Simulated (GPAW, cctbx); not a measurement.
# Mn3SnN: deformation density and structure factors from DFT

Aim: compute the bonding part of the density of Mn3SnN, find which reflections carry it, and see how it biases an ordinary refinement.

The structure was built from the perovskite structure type, with a starting volume within about 10 % of a database entry's, and then relaxed; it need not be the stable form. All numbers below are calculated.

### 1. Find the equilibrium geometry

The density hangs on the geometry, so cell and atoms are relaxed first, with the symmetry held. The cutoff is set higher than for the density because stress converges slowly with plane waves.

Settings: GPAW 26.7.0, PBE, 900 eV, 5×5×5 k-points, Fermi–Dirac width 0.1 eV, spin-polarised, BFGS to 0.03 eV/Å.

```text
cell
1.0
     4.108948802    0.000000000    0.000000000
     0.000000000    4.108948802    0.000000000
     0.000000000    0.000000000    4.108948802
Sn N Mn
1 1 3
Direct
0.000000000 0.000000000 0.000000000
0.500000000 0.500000000 0.500000000
0.000000000 0.500000000 0.500000000
0.500000000 0.000000000 0.500000000
0.500000000 0.500000000 0.000000000
```

```console
$ OMP_NUM_THREADS=1 mpirun -n 4 gpaw python run.py > gpaw.log
```

```text
BFGS:    0      -41.672981        0.656914
BFGS:    1      -41.691297        0.651191
BFGS:    2      -41.988259        0.883658
BFGS:    3      -42.159062        0.216330
BFGS:    4      -42.166711        0.048004
BFGS:    5      -42.167054        0.001098
cell  3.8811 3.8811 3.8811  90.00 90.00 90.00
volume 58.461 A^3, largest force 0.000 eV/A, largest stress 0.02 GPa
```

The cell moved far, while the k-mesh and basis were chosen for the start, so the final shape may be somewhat biased.

After 5 steps the volume has changed by -15.7 % and the energy by -0.494 eV; the largest stress left is 0.02 GPa. It took 2.6 min on 4 cores of Intel(R) Xeon(R) Platinum 8488C (Sapphire Rapids) (shared host), peak memory 1.2 GiB.

Relaxed structure: Pm-3m (no. 221), a = 3.8811 Å, b = 3.8811 Å, c = 3.8811 Å, α = 90.00°, β = 90.00°, γ = 90.00°.

```
atom  mult.    x    y    z
 Sn1      1    0    0    0
 Mn1      3    0  1/2  1/2
  N1      1  1/2  1/2  1/2
```

### 2. The all-electron density

X-rays see the whole electron density, so the PAW density is rebuilt with its core regions. Subtracting spherical free atoms from the same code cancels the cores and leaves the deformation density Δρ, the part due to bonding.

Settings: PBE, 550 eV, 6×6×6 k-points, Fermi–Dirac width 0.1 eV, spin-polarised; primitive cell of 5 atoms.

```console
$ OMP_NUM_THREADS=1 mpirun -n 4 gpaw python run.py > gpaw.log
```

```text
|iter:   1|       0s |  -41.611749 | +0.47 |       | +12.0204|
|iter:   2|       2s |  -41.247120 | -1.54 | -1.03 | +11.8507|
|iter:   3|       4s |  -41.539488 | -1.22 | -1.08 |  +9.8792|
...
|iter:  12|      17s |  -41.772994c| -5.65 | -3.44 |  +2.8481|
|iter:  13|      19s |  -41.772986c| -6.29 | -3.83 |  +2.8545|
|iter:  14|      20s |  -41.772988c| -7.65c| -4.29c|  +2.8515|
```

```text
grid (42, 42, 42)  electrons 132.000  moved by bonding 0.668 e
deformation density beyond 0.5 A of the nuclei: max 0.217, min -0.074 e/A^3
atom        x       y       z   Voronoi charge  moment
Sn1    0.0000  0.0000  0.0000      0.288      -0.09
Mn2    0.0000  0.5000  0.5000     -0.004       1.00
Mn3    0.5000  0.0000  0.5000     -0.004       1.00
Mn4    0.5000  0.5000  0.0000     -0.004       1.00
N 5    0.5000  0.5000  0.5000     -0.276      -0.04
mean inner potential of superposed free atoms 28.359 V
total magnetic moment 2.852 muB
```

Deformation density in a plane through the shortest contact of the Mn atom at the origin, in 0.01 e/Å³ (clipped at ±99); x from -1.6 to 3.5 Å, y from 2.4 down to -2.4 Å:

```text
  0  -1  -5  -6   .   .  -4  -7  -2   0   0   0   0  -3  -7  -3
  1   1  -1  -5  -6  -6  -6  -2   0   1   1   1   1   0  -4  -6
  0   0   1   0  -1  -1   0   1   0   0   1   1   0   1   0  -1
  0  -1   0   0   1   1   1   0  -1  -1   0   0  -1   0   0   1
  5   1  -1  -3  -1   0  -3  -2   0   4   6   5   3  -1  -2  -2
  8   6   0  -4  -5   .  -2  -4   6   6   .   8   6   4  -5  -2
  .  10   3  -6   .   . -13  -2  10  11   .   .  11   8  -4   .
  8   6   0  -4  -5   .  -2  -4   6   6   .   8   6   4  -5  -2
  5   1  -1  -3  -1   0  -3  -2   0   4   6   5   3  -1  -2  -2
  0  -1   0   0   1   1   1   0  -1  -1   0   0  -1   0   0   1
  0   0   1   0  -1  -1   0   1   0   0   1   1   0   1   0  -1
  1   1  -1  -5  -6  -6  -6  -2   0   1   1   1   1   0  -4  -6
  0  -1  -5  -6   .   .  -4  -7  -2   0   0   0   0  -3  -7  -3
```

Atoms in or within 0.15 Å of the plane: Mn (0.0, 0.0), N (1.9, 0.0) Å. Dots mark points within about 0.45 Å of a nucleus; large values next to them are atomic features.

N gains most (-0.28 e) and Sn loses most (+0.29 e); N is the most electronegative element, but the order of the others doesn't follow electronegativity. Such charges fall far short of formal ones, since overlapping free atoms already put density on their neighbours. Along the shortest contact from the Mn atom at the map's origin, Mn–N at 1.94 Å, Δρ is +0.05 e/Å³ at the midpoint and highest, +0.12, 1.40 Å from Mn (points within 0.5 Å of a nucleus left out): little sits at the middle, as in a polar contact, whose build-up shifts to the more electronegative atom. At the midpoints of other shortest contacts it is +0.01 (Sn–Mn, 2.74 Å) and 0.00 (Sn–N, 3.36 Å) e/Å³. Point values carry grid noise of about 0.01 e/Å³. The cell's moment is 2.85 μB; the largest inside an atomic sphere is 1.00 μB. The run needed 14 iterations, 33 s.

### 3. From the density to structure factors

The Fourier components of Δρ, added to those of the free atoms, give the static X-ray structure factors; the Mott–Bethe relation turns them into the Fourier components V of the potential that fast electrons feel.

```text
static structure factors of the conventional cell: F in electrons, V (Mott-Bethe) in volts
   h  k  l      d  |F| table  |F| free   |F| DFT   change   |V| free  |V| DFT  change %
   0  1  0  3.8811    17.340    17.381    17.037   -0.344     0.731    1.137     55.6
   0  1  1  2.7444    26.581    26.625    26.607   -0.018     3.174    3.185      0.3
   1  1  1  2.2408    89.495    89.212    88.975   -0.237    11.333   11.426      0.8
   0  2  0  1.9405    92.123    91.827    91.852    0.026    11.861   11.854     -0.1
   0  2  1  1.7357    15.895    15.950    15.862   -0.088     0.484    0.505      4.3
   1  2  1  1.5845    21.723    21.758    21.891    0.133     2.016    1.990     -1.3
   0  2  2  1.3722    76.131    76.033    76.004   -0.028     8.262    8.266      0.1
   1  2  2  1.2937    14.760    14.753    14.795    0.042     0.426    0.421     -1.3
   0  3  0  1.2937    14.760    14.753    14.883    0.130     0.426    0.409     -4.0
   0  3  1  1.2273    19.197    19.202    19.150   -0.053     1.511    1.518      0.4
   1  3  1  1.1702    63.739    63.722    63.771    0.049     5.827    5.822     -0.1
   2  2  2  1.1204    66.065    66.095    66.019   -0.075     6.486    6.494      0.1
   0  3  2  1.0764    13.756    13.745    13.899    0.153     0.387    0.373     -3.6
   1  3  2  1.0373    17.531    17.547    17.559    0.012     1.219    1.218     -0.1
```

The largest X-ray change is -0.34 e on 010, 2.0 % of |F|. For electrons V goes as (Z − F)/g², so a change of F counts against Z − F, which is small at low angle and wherever the atoms' terms cancel: |V| of 010 moves by +55.6 % (0.73 to 1.14 V) against -2.0 % in |F|. The last three rows still change by up to 0.15 e, so the effect has not died out in this range. The tabulated Hartree–Fock atoms differ from the free DFT atoms by up to 0.30 e, so the choice of reference atom matters too.

### 4. The functional ladder

The same geometry is run with other functionals, to see whether the bonding signal is larger than the spread between approximations. Free atoms are LDA for LDA and PBE otherwise; meta-GGAs and hybrids keep PBE cores. Any other changed setting is in the row's label.

| run | ΔF 010 (e) | ΔF 111 (e) | ΔF 121 (e) | q(N) (e) | moved (e) | time |
| --- | --- | --- | --- | --- | --- | --- |
| PBE | -0.344 | -0.237 | +0.133 | -0.276 | 0.668 | 33 s |
| LDA | -0.342 | -0.217 | +0.128 | -0.268 | 0.637 | 24 s |
| r2SCAN | -0.375 | -0.201 | +0.055 | -0.344 | 0.893 | 50 s |

At the base's settings ΔF(010) spans -0.375 to -0.342 e, a spread of 10 % of the PBE value; over the three listed reflections the spread is at most 59 %, so the sign holds and the size hangs on the functional. The magnetic state differs between the runs (cell moments PBE 2.85, LDA 2.38, r2SCAN 8.18 μB), and that enters the spread. Times are from shared hosts.

### 5. Refining ordinary atoms against data with bonding

Routine crystallography fits spherical atoms. To see the bias, intensities are simulated from tabulated atoms plus the DFT change ΔF, so that bonding alone can misfit (3886 reflections of the full sphere, merged to the counts below, to 0.4 Å, 1.5 % proportional noise plus counting noise, assumed isotropic U as listed, Δρ smeared by the mean U) and refined with cctbx over different ranges.

| range | data | R1 | GooF | U Sn1 (true 0.0043) | U Mn1 (true 0.0056) | U N1 (true 0.0079) | largest shift (Å) | Δρ max, min (e/Å³) |
| --- | --- | --- | --- | --- | --- | --- | --- | --- |
| all data | 131 | 0.0030 | 1.14 | 0.0043 | 0.0056 | 0.0080 | 0.0000 | 0.23, -0.51 |
| low resolution, d > 0.84 | 22 | 0.0034 | 1.82 | 0.0042 | 0.0056 | 0.0075 | 0.0000 | 0.12, -0.24 |
| high order, d < 0.75 | 103 | 0.0027 | 0.95 | 0.0043 | 0.0056 | 0.0080 | 0.0000 | 0.14, -0.26 |
| occupancies free, d > 0.7 | 33 | 0.0032 | 1.50 | 0.0042 | 0.0057 | 0.0088 | 0.0000 | 0.12, -0.27 |

With all data GooF is 1.14, diluted by the many high-angle data; the misfit shows at low resolution; the top residual peak, near noise level, lies 0.55 Å from Mn and 2.02 Å from N. No U is off by more than 3 s.u. at low resolution. Symmetry fixes every coordinate, so the shifts are zero by construction. With Sn1 held at 1 and the scale free, the other occupancies refine to Mn1 1.001(0.002) and N1 1.024(0.013), within three s.u. of full.

### 6. Answer

Bonding moves 0.67 e in the primitive cell of Mn3SnN and changes the structure factors of the conventional cell in the table above by at most 0.34 e (010, 2.0 %). The shortest bond, Mn–N, has Δρ = +0.05 e/Å³ at its midpoint, low for a shared bond; with the charge transfer this is a polar contact. At the base's settings ΔF(010) spans -0.375 to -0.342 e, a spread of 10 % of the PBE value; over the three listed reflections the spread is at most 59 %, so the sign holds and the size hangs on the functional. With all data GooF is 1.14, diluted by the many high-angle data. Limits: static density, frozen cores, no spin–orbit coupling; a ferromagnetic start is the only order tried, and the real ground state may be antiferromagnetic or insulating; no Hubbard U on Mn.

[Outputs are excerpts: Python notices, other lines and further rows are left out; steps that failed or that the build refused (PBEsol, TPSS) are not shown.]

[Logs are printed without paths, hosts, clocks, repeated set-up lines and the standing remarks that a program may print on its own settings, such as how far it seeks lower states.]
